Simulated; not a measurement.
# The stack of H-CC-F chair under hBN, upper layer turned by 180° under a gate

How does the stack of H-CC-F chair under hBN, upper layer turned by 180° take up charge from its gate?

Program: an electronic-structure code. Level of theory: plane-wave DFT, LDA, built-in PAW. Results are calculated unless marked as measured.

### 1. The structure

The cell holds 6 atoms: 1 F, 2 C, 1 H, 1 N and 1 B. Its edges and angles: a = 2.510 Å, b = 2.510 Å, c = 42.357 Å, α = 90.0°, β = 90.0°, γ = 120.0°. Regions: layer 1: H-CC-F chair, 4 atoms (1 F, 2 C and 1 H); layer 2: hBN, 2 atoms (1 N and 1 B). Vacuum lies along c.

### 2. Relaxation

The starting cell is a guess, so the in-plane lattice and the atoms are relaxed first, with the slab cut off from its images along the normal.

input.yaml reads:

```yaml
crystal:
  lattice:
    - [2.51, 0.0, 0.0]
    - [-1.255, 2.1737237635, 0.0]
    - [0.0, 0.0, 42.3566666651]
  atoms:
    - { symbol: F, position: [0.6666666667, 0.3333333333, 0.4332257811] }
    - { symbol: C, position: [0.6666666667, 0.3333333333, 0.4646257968] }
    - { symbol: C, position: [0.3333333333, 0.6666666667, 0.4765877075] }
    - { symbol: H, position: [0.3333333333, 0.6666666667, 0.5018493744] }
    - { symbol: "N", position: [0.6666666667, 0.3333333333, 0.5667742189] }
    - { symbol: B, position: [0.0, 0.0, 0.5667742189] }
  periodic: [true, true, false]
kpoints:
  mp_grid: { grid: [18, 18, 1] }
hamiltonian:
  xc: lda
scf:
  occupations: { method: fermi_dirac, width: 0.05 }
  convergence: { dr2_threshold: 1.0e-09 }
relax:
  f_tol: 0.004
  max_steps: 90
  cell: {}
output:
  write_potential: true
  write_density: true
  volumetric_format: npy
```

Run with:

```bash
$ dft run input.yaml --threads 4 --pin off --max-ram 6144MiB --backend cpu --events-out ev --progress --plain --runs-dir out
```

Numbers of over 12 decimals in the logs are rounded to 6 here.

What it wrote:

```text
Warning: relax.cell: scf.convergence.dr2_threshold = 1e-9 eV is looser than the 2.44766873024e-10 eV advised for a relaxation that steers and ends on the stress (1e-10 eV for each atom of the cell: 6, times the square of relax.cell.stress_2d_tol = 0.05 N/m over 15.7 Å (the atoms' height at the walk's start and 5 Å past either face), 3.194e-2 GPa, over a crystal's default 0.05). What an SCF threshold leaves in a stress goes as its square root, and in the free energy as the threshold itself, and one threshold admits the most on a small cell: [figures from the program's tests cut] Set scf.convergence.dr2_threshold to 2.44766873024e-10 eV or tighter. [rest of the remark cut]
Engine: dft, aarch64-unknown-linux-gnu
Pseudopotentials: kind: paw
Pseudopotential: F, paw, valence charge 7, recommended cutoff 420 eV (normal), F.paw
Pseudopotential: C, paw, valence charge 4, recommended cutoff 420 eV (normal), C.paw
Pseudopotential: H, paw, valence charge 1, recommended cutoff 420 eV (normal), H.paw
Pseudopotential: N, paw, valence charge 5, recommended cutoff 420 eV (normal), N.paw
Pseudopotential: B, paw, valence charge 3, recommended cutoff 420 eV (normal), B.paw
Functional definition: SPW92
  exchange = slater_x
  correlation = pw_c
Crystal: 6 atoms, lattice volume = 231.100 Å³
Basis set: ecut = 420 eV, 4527 PW (Γ)
Bands: 18, of which v1, the nominal top of the filled ones, is band 12 counted from 1 (11 counted from 0)
Symmetry: 6 space group operations
Space group: P3m1 (ITA 156), of the structure as read, at distance tolerance 6.1e-5 Å
k-points: 37 of 324 (time reversal used)
Non-local potential: F, projectors of the file, l = 0: 2, l = 1: 2, l = 2: 1
Non-local potential: C, projectors of the file, l = 0: 2, l = 1: 2, l = 2: 1
Non-local potential: H, projectors of the file, l = 0: 2, l = 1: 1
Non-local potential: N, projectors of the file, l = 0: 2, l = 1: 2, l = 2: 1
Non-local potential: B, projectors of the file, l = 0: 2, l = 1: 2, l = 2: 1
PAW form: soft (Blöchl's): semilocal exchange-correlation on the pseudo side does not see the compensation charge
PAW frozen core: F, regenerated for the run's functional, and the local potential with it (the file was generated under x = pbe(κ = 0.804, μ = 0.219515), c = pbe(β = 0.066725))
PAW frozen core: C, regenerated for the run's functional, and the local potential with it (the file was generated under x = pbe(κ = 0.804, μ = 0.219515), c = pbe(β = 0.066725))
PAW frozen core: N, regenerated for the run's functional, and the local potential with it (the file was generated under x = pbe(κ = 0.804, μ = 0.219515), c = pbe(β = 0.066725))
PAW frozen core: B, regenerated for the run's functional, and the local potential with it (the file was generated under x = pbe(κ = 0.804, μ = 0.219515), c = pbe(β = 0.066725))
PAW one-centre angular grid: F, 110 points (default); XC on 64 Gauss nodes
PAW one-centre angular grid: C, 110 points (default); XC on 64 Gauss nodes
PAW one-centre angular grid: H, 110 points (default); XC on 64 Gauss nodes
PAW one-centre angular grid: N, 110 points (default); XC on 64 Gauss nodes
PAW one-centre angular grid: B, 110 points (default); XC on 64 Gauss nodes
Initial density: superposition of atomic densities (neutral atoms: chi_scale 0, normalization atom), corrected by the library's trained network
Initial wavefunctions: pseudopotential atomic-orbital guess
Functional: x = slater, c = lda
SCF iter   1: F=—  HF=-1820.942227 eV  |F-HF|=—  |Δ(HF+E_count)|=         —  Δρ=5.34e-3  dr2=2.85e-1  ethr=1.77e-3  ⟨swp⟩=12.2  Hψ=6131  notcnv=0  defer=13
preconditioner: auto → Resta (q_TF=auto, 1.871 Å⁻¹)  ε∞=1.5  [insulator: Δε(μ)=3.632 eV  Ē_g=16.442 eV  σ=0.050 eV  W_gap=1.00  n_scr=24 (ndim 8)  ℏωp=11.9 eV  f_vac=0.785  D(μ)=0.00/eV (n_scr^D=0)  ε∞_Penn≈1.5  vacuum switching on, ρ_ref=2.0e-2 e/Å³]
SCF iter   2: F=—  HF=-1820.877592 eV  |F-HF|=—  |Δ(HF+E_count)|=   6.46e-2  Δρ=5.07e-3  dr2=7.75e-2  ethr=1.19e-3  ⟨swp⟩=4.5  Hψ=1639  notcnv=0  defer=54
SCF iter   3: F=—  HF=-1820.862308 eV  |F-HF|=—  |Δ(HF+E_count)|=   1.53e-2  Δρ=1.70e-3  dr2=8.10e-3  ethr=3.23e-4  ⟨swp⟩=4.3  Hψ=1665  notcnv=0  defer=51
SCF iter   4: F=—  HF=-1820.860102 eV  |F-HF|=—  |Δ(HF+E_count)|=   2.21e-3  Δρ=8.17e-4  dr2=1.23e-3  ethr=3.37e-5  ⟨swp⟩=3.4  Hψ=1401  notcnv=0  defer=51
SCF iter   5: F=—  HF=-1820.859904 eV  |F-HF|=—  |Δ(HF+E_count)|=   1.98e-4  Δρ=1.59e-4  dr2=3.54e-5  ethr=5.13e-6  ⟨swp⟩=2.6  Hψ=1568  notcnv=0  defer=49
SCF iter   6: F=—  HF=-1820.859920 eV  |F-HF|=—  |Δ(HF+E_count)|=   1.56e-5  Δρ=4.33e-5  dr2=3.11e-6  ethr=1.47e-7  ⟨swp⟩=3.2  Hψ=1345  notcnv=0  defer=49
SCF iter   7: F=—  HF=-1820.859921 eV  |F-HF|=—  |Δ(HF+E_count)|=   8.92e-7  Δρ=1.23e-5  dr2=2.42e-7  ethr=1.30e-8  ⟨swp⟩=2.6  Hψ=1190  notcnv=0  defer=49
SCF iter   8: F=—  HF=-1820.859951 eV  |F-HF|=—  |Δ(HF+E_count)|=   3.03e-5  Δρ=3.14e-6  dr2=1.39e-8  ethr=1.01e-9  ⟨swp⟩=3.0  Hψ=1222  notcnv=0  defer=49
SCF iter   9: F=-1820.859951 eV  HF=-1820.859951 eV  |F-HF|=5.37e-11  |Δ(HF+E_count)|=   1.02e-8  Δρ=5.51e-7  dr2=5.07e-10  ethr=4.17e-12  ⟨swp⟩=9.6  Hψ=5577  notcnv=0
SCF 1 converged in 9 iterations: F = -1820.859951 eV  dr2 = 5.07e-10
  greatest PAW one-centre occupation: 0.930 electrons in one spin orbital (limit 2), on the F atom at site 0 (counted from 0), in its partial waves of l = 0
relax step   1: F+E_penalty+E_count = -1820.85995093 eV  Δ(F+E_penalty+E_count) = +0.000e0 eV  max|allowed force component| = 2.005e0 eV/Å  Δτ_max = 0.0000 Å  P = -1.063 N/m  Ω = 231.100 Å³  fix = [c, alpha, beta]  reactions: c -0.000 N/m  (9 SCF iters, accepted)
Crystal: 6 atoms, lattice volume = 231.184 Å³
Initial density: handed on by an earlier stage of this run
Initial wavefunctions: those handed on with the density
iter 1 solved again at ethr=3.00e-3 eV; its pass at ethr=3.10e-3 eV (dr2=7.20e-1 eV) is discarded
SCF iter   1: F=—  HF=-1821.112628 eV  |F-HF|=—  |Δ(HF+E_count)|=         —  Δρ=2.25e-2  dr2=7.28e-1  ethr=3.00e-3  ⟨swp⟩=1.5  Hψ=6560  notcnv=0
preconditioner: auto → Resta (q_TF=auto, 1.870 Å⁻¹)  ε∞=1.6  [insulator: Δε(μ)=1.746 eV  Ē_g=15.997 eV  σ=0.050 eV  W_gap=1.00  n_scr=24 (ndim 8)  ℏωp=12.0 eV  f_vac=0.797  D(μ)=0.00/eV (n_scr^D=0)  ε∞_Penn≈1.6  vacuum switching on, ρ_ref=1.9e-2 e/Å³]
SCF iter   2: F=—  HF=-1820.915871 eV  |F-HF|=—  |Δ(HF+E_count)|=   1.97e-1  Δρ=9.00e-3  dr2=6.87e-2  ethr=3.00e-3  ⟨swp⟩=3.7  Hψ=1929  notcnv=0  defer=22
SCF iter   3: F=—  HF=-1820.903276 eV  |F-HF|=—  |Δ(HF+E_count)|=   1.26e-2  Δρ=4.06e-3  dr2=1.18e-2  ethr=2.86e-4  ⟨swp⟩=3.6  Hψ=1591  notcnv=0  defer=46
[...]
SCF iter   5: F=—  HF=-1820.911770 eV  |F-HF|=—  |Δ(HF+E_count)|=   4.28e-4  Δρ=1.70e-4  dr2=2.27e-5  ethr=8.97e-6  ⟨swp⟩=2.6  Hψ=1235  notcnv=0  defer=18
SCF iter   6: F=—  HF=-1820.911775 eV  |F-HF|=—  |Δ(HF+E_count)|=   5.09e-6  Δρ=3.60e-5  dr2=1.53e-6  ethr=9.45e-8  ⟨swp⟩=3.1  Hψ=1344  notcnv=0  defer=19
SCF iter   7: F=—  HF=-1820.911802 eV  |F-HF|=—  |Δ(HF+E_count)|=   2.77e-5  Δρ=9.24e-6  dr2=9.98e-8  ethr=6.40e-9  ⟨swp⟩=3.0  Hψ=1305  notcnv=0  defer=19
SCF iter   8: F=—  HF=-1820.911802 eV  |F-HF|=—  |Δ(HF+E_count)|=   4.97e-9  Δρ=2.68e-6  dr2=1.31e-8  ethr=4.16e-10  ⟨swp⟩=2.8  Hψ=1247  notcnv=0  defer=19
SCF iter   9: F=-1820.911802 eV  HF=-1820.911802 eV  |F-HF|=4.00e-10  |Δ(HF+E_count)|=   1.32e-9  Δρ=5.38e-7  dr2=6.88e-10  ethr=4.17e-12  ⟨swp⟩=10.1  Hψ=5656  notcnv=0
SCF 3 converged in 9 iterations: F = -1820.911802 eV  dr2 = 6.88e-10
relax step   3: F+E_penalty+E_count = -1820.91180249 eV  Δ(F+E_penalty+E_count) = -9.351e-3 eV  max|allowed force component| = 6.308e-2 eV/Å  Δτ_max = 0.0713 Å  P = -0.348 N/m  Ω = 230.842 Å³  energy of the carried Pulay correction = +3.565e-4 eV  fix = [c, alpha, beta]  reactions: c -0.000 N/m  (9 SCF iters, accepted)
[...]
relax step   4: F+E_penalty+E_count = -1820.91243342 eV  Δ(F+E_penalty+E_count) = -6.309e-4 eV  max|allowed force component| = 3.211e-2 eV/Å  Δτ_max = 0.0489 Å  P = -0.040 N/m  Ω = 230.655 Å³  energy of the carried Pulay correction = +6.146e-4 eV  fix = [c, alpha, beta]  reactions: c -0.000 N/m  (9 SCF iters, accepted)
[...]
relax step   5: F+E_penalty+E_count = -1820.91253109 eV  Δ(F+E_penalty+E_count) = -9.766e-5 eV  max|allowed force component| = 4.220e-3 eV/Å  Δτ_max = 0.0151 Å  P = -0.023 N/m  Ω = 230.640 Å³  energy of the carried Pulay correction = +6.361e-4 eV  fix = [c, alpha, beta]  reactions: c -0.000 N/m  (8 SCF iters, accepted)
[...]
relax step   6: F+E_penalty+E_count = -1820.91255010 eV  Δ(F+E_penalty+E_count) = -1.902e-5 eV  max|allowed force component| = 6.159e-4 eV/Å  Δτ_max = 0.0011 Å  P = -0.005 N/m  Ω = 230.627 Å³  energy of the carried Pulay correction = +6.541e-4 eV  fix = [c, alpha, beta]  reactions: c -0.000 N/m  (6 SCF iters, accepted)
Initial wavefunctions: pseudopotential atomic-orbital guess (no wavefunctions were taken with the density)
iter 1 solved again at ethr=2.88e-7 eV; its pass at ethr=3.10e-3 eV (dr2=6.91e-5 eV) is discarded
SCF iter   1: F=—  HF=-1820.911888 eV  |F-HF|=—  |Δ(HF+E_count)|=         —  Δρ=1.11e-5  dr2=4.22e-8  ethr=2.88e-7  ⟨swp⟩=5.6  Hψ=9279  notcnv=0
eigensolver tolerance schedule: the retry pair's looser diagonalisation over-reported the residual by 1636.38 of it (diagonalisation noise at 0.18 of the residual, at the tolerance the schedule requests for it); recorded, not acted on — ethr = c·dr2/N_el stays at c = 1.0e-1
preconditioner: auto → Resta (q_TF=auto, 1.871 Å⁻¹)  ε∞=1.6  [insulator: Δε(μ)=1.842 eV  Ē_g=15.815 eV  σ=0.050 eV  W_gap=1.00  n_scr=24 (ndim 8)  ℏωp=12.0 eV  f_vac=0.791  D(μ)=0.00/eV (n_scr^D=0)  ε∞_Penn≈1.6  vacuum switching on, ρ_ref=1.8e-2 e/Å³]
SCF iter   2: F=—  HF=-1820.911915 eV  |F-HF|=—  |Δ(HF+E_count)|=   2.67e-5  Δρ=4.98e-6  dr2=1.64e-8  ethr=1.76e-10  ⟨swp⟩=4.4  Hψ=1901  notcnv=0
SCF iter   3: F=—  HF=-1820.911915 eV  |F-HF|=—  |Δ(HF+E_count)|=  7.34e-10  Δρ=2.60e-6  dr2=6.22e-9  ethr=6.84e-11  ⟨swp⟩=2.7  Hψ=1240  notcnv=0
SCF iter   4: F=-1820.911915 eV  HF=-1820.911915 eV  |F-HF|=2.63e-10  |Δ(HF+E_count)|=  5.53e-10  Δρ=4.89e-7  dr2=3.78e-10  ethr=4.17e-12  ⟨swp⟩=14.6  Hψ=6229  notcnv=0
SCF 7 converged in 4 iterations: F = -1820.911915 eV  dr2 = 3.78e-10
relax step   7: F+E_penalty+E_count = -1820.91191455 eV  Δ(F+E_penalty+E_count) = +6.356e-4 eV  max|allowed force component| = 9.073e-4 eV/Å  Δτ_max = 0.0000 Å  P = -0.038 N/m  Ω = 230.627 Å³  fix = [c, alpha, beta]  reactions: c -0.000 N/m  stress off target by 3.78e-2 N/m on what of the cell is left free  SCF on the basis re-selected at this cell (its energy is not comparable with the rows above)  (4 SCF iters)
basis re-selected at this cell: Δ(F+E_penalty+E_count) = +6.356e-4 eV, ΔP = -0.033 N/m vs the last step (what re-selecting the basis moved, of the pressure what is left beyond the Pulay correction that the steps carried, after the strain that the cell walked since its last selection, with what the two solves' SCF thresholds leave and, on support functions, any second-order correction that the steps lacked; it is no m [...]
WARN: The output density's exchange-correlation potential varies sharply where the density is thin. Do not read a vacuum level from v_tot or v_xc, or from such a field of the output density. On a cell that repeats whose density bears no net charge and no dipole along the vacuum's axis use v_es (v_loc + v_h of the components); under efield.dipole_correction with no amplitude use v_es + v_field, which holds any externa [...]
SCF converged after 4 iterations
Free energy (F): -1820.911915 eV
Harris-Foulkes:  -1820.911915 eV  (|F-HF|=2.63e-10)
Internal energy: -1820.911915 eV  (E = F + TS)
E sigma→0 (E₀):  -1820.911915 eV
Fermi energy:    -5.111683 eV
--- Per-component energies (eV) ---
  E_band       = -364.967503
  E_kinetic    = 586.091186
  E_local      = -77782.191087  (includes V_loc(G=0)·N_el)
  E_nonlocal   = 193.072794
  E_hartree    = 38545.079484
  E_xc         = -273.477053
  E_vxc        = -344.967972  (∫ρ·V_xc dr)
  E_paw        = -563.321722  (= ΣΔE_a)
  E_vpaw       = -107.132142  (= ΣTr[D̂ρ^β])
  E_aug_tail   = 0.000785  (compensation charges beyond the density's cutoff)
  E_ewald      = 37473.468903
  E_core_change = 0.364795  (= ΣΔE_core)
  E_smearing   = -0.000000  (= −TS)
  E_closure    = -0.000000  (closes the sum)
  Σ components = -1820.911915   (vs F -1820.911915, Δ=0.00e0)
--- Forces (eV/Å), atoms counted from 1 ---
  atom   1  F     -0.00000000     0.00000000     0.00116817
  atom   2  C      0.00000000    -0.00000000     0.00086742
  atom   3  C      0.00000000     0.00000000    -0.00036707
  atom   4  H      0.00000000     0.00000000     0.00051522
  atom   5  N      0.00000000     0.00000000     0.00091788
  atom   6  B      0.00000000     0.00000000     0.00013959
  max |Σ_I F_I| component: 3.24e-3 eV/Å
--- 2D stress c σ (N/m, compression-positive) ---
       -0.037816       0.000000      -0.000000
        0.000000      -0.037816      -0.000000
       -0.000000      -0.000000      -0.000000
  P = ½ c Tr σ = -0.0378 N/m
--- Band table (eV; the first three rows and the last of 37) ---
  k-point 0: bands = [... 8 lower, -9.2408, -9.2408, -6.0216, -6.0216, -3.6397 (-3.6397°), -2.5025 (-2.5482°?), -2.1911, -1.5730, ... 2 higher]
  k-point 1: bands = [... 8 lower, -9.4058, -9.3082, -6.2757, -6.1213, -3.5361 (-3.5361°), -2.4023 (-2.4488°?), -2.0912, -1.4753, ... 2 higher]
  k-point 2: bands = [... 8 lower, -9.8437, -9.5036, -6.9015, -6.3732, -3.2428 (-3.2428°), -2.1119 (-2.1556°?), -1.8100, -1.1914, ... 2 higher]
  k-point 36: bands = [... 8 lower, -12.1774, -9.7565, -8.6821, -8.6712, -4.1792, 2.0428, 2.0504, 2.4340, ... 2 higher]
  ° read free of the cell's end (the report's vacuum.weakly_bound_levels)
  °? not known for the slab's own: over its row's bound_up_to_ev there, or no deeper under its free states than its continued_xc_part_ev in size
--- Relaxed structure (6 steps of the walk, 6 accepted, 1 SCFs on fresh bases) ---
  F+E_penalty+E_count = -1820.91191455 eV   max|allowed force component| = 9.073e-4 eV/Å   (the final SCF, on the basis selected at the relaxed cell)
  cell:  # Å, volume = 230.6270 Å³
    - [2.507430, 0, 0]
    - [-1.253715, 2.171498, 0]
    - [0, 0, 42.3566666651]
  atoms:
    - { symbol: F, position: [0.666667, 0.333333, 0.434646] }
    - { symbol: C, position: [0.666667, 0.333333, 0.466657] }
    - { symbol: C, position: [0.333333, 0.666667, 0.477847] }
    - { symbol: H, position: [0.333333, 0.666667, 0.504059] }
    - { symbol: N, position: [0.666667, 0.333333, 0.563341] }
    - { symbol: B, position: [-2.7075664124067295e-17, -1.850371707681617e-17, 0.563287] }
```

Wall time 31 s (4 threads of Arm Neoverse V2, shared host); peak memory 0.61 GiB; 2 min of CPU time.

Relaxation path:

| step | energy less that of the first step (eV) | largest force component (eV/Å) | volume (Å³) |
| --- | --- | --- | --- |
| 1 | 0.0000 | 2.0047 | 231.10 |
| 2 | -0.0425 | 0.7687 | 231.18 |
| 3 | -0.0519 | 0.0631 | 230.84 |
| 4 | -0.0525 | 0.0321 | 230.66 |
| 5 | -0.0526 | 0.0042 | 230.64 |
| 6 | -0.0526 | 0.0006 | 230.63 |
| 7* | -0.0520 | 0.0009 | 230.63 |

Relaxation steps marked * repeat the geometry before them on a plane-wave basis chosen anew for their cell, so energy and pressure can jump there.

Forces are held to the 6 operations that the run works with; a distortion that breaks them can't arise in this run.

| cell as run | before | after | change |
| --- | --- | --- | --- |
| a (Å) | 2.510 | 2.507 | -0.1 % |
| b (Å) | 2.510 | 2.507 | -0.1 % |

The atoms that moved most (Å, along periodic axes as changes of fractional coordinates times the final cell, across vacuum about the mean position):

| atom | dx | dy | dz | length |
| --- | --- | --- | --- | --- |
| B6 | 0.000 | 0.000 | -0.148 | 0.148 |
| N5 | 0.000 | 0.000 | -0.145 | 0.145 |
| H4 | 0.000 | 0.000 | 0.094 | 0.094 |
| C2 | 0.000 | 0.000 | 0.086 | 0.086 |
| F1 | 0.000 | 0.000 | 0.060 | 0.060 |
| C3 | 0.000 | 0.000 | 0.053 | 0.053 |

Final coordinates:

```cif
data_structure
_symmetry_space_group_name_H-M 'P 1'
_symmetry_Int_Tables_number 1
_cell_length_a 2.5074
_cell_length_b 2.5074
_cell_length_c 42.3567
_cell_angle_alpha 90.000
_cell_angle_beta 90.000
_cell_angle_gamma 120.000
_cell_volume 230.63
loop_
_atom_site_label
_atom_site_type_symbol
_atom_site_fract_x
_atom_site_fract_y
_atom_site_fract_z
_atom_site_occupancy
F1 F 0.66667 0.33333 0.43465 1
C2 C 0.66667 0.33333 0.46666 1
C3 C 0.33333 0.66667 0.47785 1
H4 H 0.33333 0.66667 0.50406 1
N5 N 0.66667 0.33333 0.56334 1
B6 B 0.00000 0.00000 0.56329 1
```

This step gave:

* gap on the k-mesh: 1.842 eV

The lattice constant a goes from 2.510 to 2.507 Å.

(Continued in part 2 of 3.)

[Logs are printed without paths, hosts, clocks, repeated set-up lines and the standing remarks that a program may print on its own settings, such as how far it seeks lower states.]

[Hosts, paths, dates, database ids (printed as entryN), source tags and the programs' standing remarks are cut or masked in the printed files.]

[Maps of the electrostatic potential energy from the program leave out the sawtooth potential of an applied field or a dipole correction, so their vacuum need not be flat; planar profiles and work functions include it.]
